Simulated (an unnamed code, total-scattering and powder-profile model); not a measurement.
**Local structure from G(r)**

The sample is crystalline ZnBi2. G(r) = 4πr[ρ(r) − ρ₀] is calculated in real space: each pair gives a Gaussian of variance (Ui + Uj)(1 − δ₂/r² + Qbroad²r²) and weight bi bj/⟨b⟩², damped by exp(−(Qdamp r)²/2) and cut at Qmax. Settings: neutron weights, Uiso Bi 0.0032, Zn 0.005 Å², Qmax 40 Å⁻¹, Qdamp 0.017 Å⁻¹, Qbroad 0.017 Å⁻¹, δ₂ 2.5 Å², r up to 15.0 Å.

r (Å), G (Å⁻²) and a bar:
```
     0.90      -0.36 ########
     1.10      -0.45 ########
     1.20      -0.49 ########
     1.40      -0.57 #######
     1.50      -0.61 #######
     1.70      -0.69 #######
     1.80      -0.74 #######
     2.00      -0.81 #######
     2.20      -0.89 #######
     2.30      -0.94 ######
     2.50      -1.01 ######
     2.60      -1.04 ######
     2.80       2.21 ###############
     3.00       2.37 ################
     3.10       0.60 ###########
     3.30      -1.37 #####
     3.40      -1.31 #####
     3.60       1.65 ##############
     3.70       1.88 ##############
     3.90      -1.04 ######
     4.10      -1.67 ####
     4.20      -1.58 #####
     4.40       0.58 ###########
     4.50       1.08 ############
     4.70       2.21 ###############
     4.80       0.96 ############
     5.00       1.34 #############
     5.20      -0.93 ######
     5.30      -0.99 ######
     5.50      -1.73 ####
     5.60      -1.88 ####
     5.80      -2.09 ###
     6.00      -2.43 ##
     6.10      -2.42 ##
     6.30      -1.01 ######
     6.40      -0.81 #######
     6.60       7.63 ##############################
     6.70       5.03 #######################
     6.90       1.28 #############
     7.10       2.24 ###############
     7.20       1.87 ##############
     7.40      -1.42 #####
     7.50      -1.19 ######
     7.70       0.20 ##########
     7.90      -0.04 #########
     8.00      -0.61 #######
     8.20      -1.55 #####
     8.30      -1.54 #####
     8.50      -3.27 
     8.60      -2.25 ###
     8.80      -0.15 #########
     9.00       1.28 #############
     9.10       0.89 ###########
     9.30       2.03 ###############
     9.40       1.60 #############
     9.60       3.79 ###################
     9.70       1.87 ##############
     9.90       0.66 ###########
    10.10      -0.89 #######
    10.20       0.39 ##########
    10.40      -1.59 #####
    10.50      -1.53 #####
    10.70      -1.87 ####
    10.90       0.71 ###########
    11.00       0.45 ##########
    11.20       0.30 ##########
    11.30       1.93 ##############
    11.50       1.19 ############
    11.60      -1.88 ####
    11.80      -1.27 ######
```

Q: Which pairs make the first peaks, at what distances and how many?

| maximum (Å) | G (Å⁻²) | heaviest pairs near it |
| --- | --- | --- |
| 2.86 | 3.1 | Bi–Zn 2.851 Å, 2 per Bi on average |
| 3.66 | 1.9 | Bi–Zn 3.751 Å, 2 per Bi on average; Bi–Bi 3.599 Å, 2 per Bi on average |

Weights bi bj/⟨b⟩² an atom pair: Bi–Bi 1.27, Bi–Zn 0.84, Zn–Zn 0.56.

Further pairs under 3.3 Å, not among the heaviest above: Bi–Bi 3.026 Å, 2 per Bi.

Below the shortest distance G follows −4πρ₀r with ρ₀ = 0.0325 Å⁻³, a slope of -0.408 Å⁻³. The cut at Qmax adds ripples of period 2π/Qmax = 0.16 Å.

The structure:

Space group I4_122 (no. 98), a = 8.7066 Å, c = 4.8750 Å.

| site | atom | x | y | z |
| --- | --- | --- | --- | --- |
| 8f | Bi | 3/4 | 0.5250 | 7/8 |
| 4a | Zn | 0 | 0 | 0 |

The structure is made up (other elements in a known structure type) and was relaxed with DFT (r2SCAN) in that symmetry; it need not be stable.

Measured cost: 69 s on 4 threads of AMD EPYC 7B13 (Zen 3), shared host (unnamed code, cell relaxation, r2SCAN, ZnBi2, 6 atoms, k-mesh 6×6×6, cutoff 500 eV).

[Logs are printed without paths, hosts, clocks, repeated set-up lines and the standing remarks that a program may print on its own settings, such as how far it seeks lower states.]

[A formula made up here can match a known compound.]
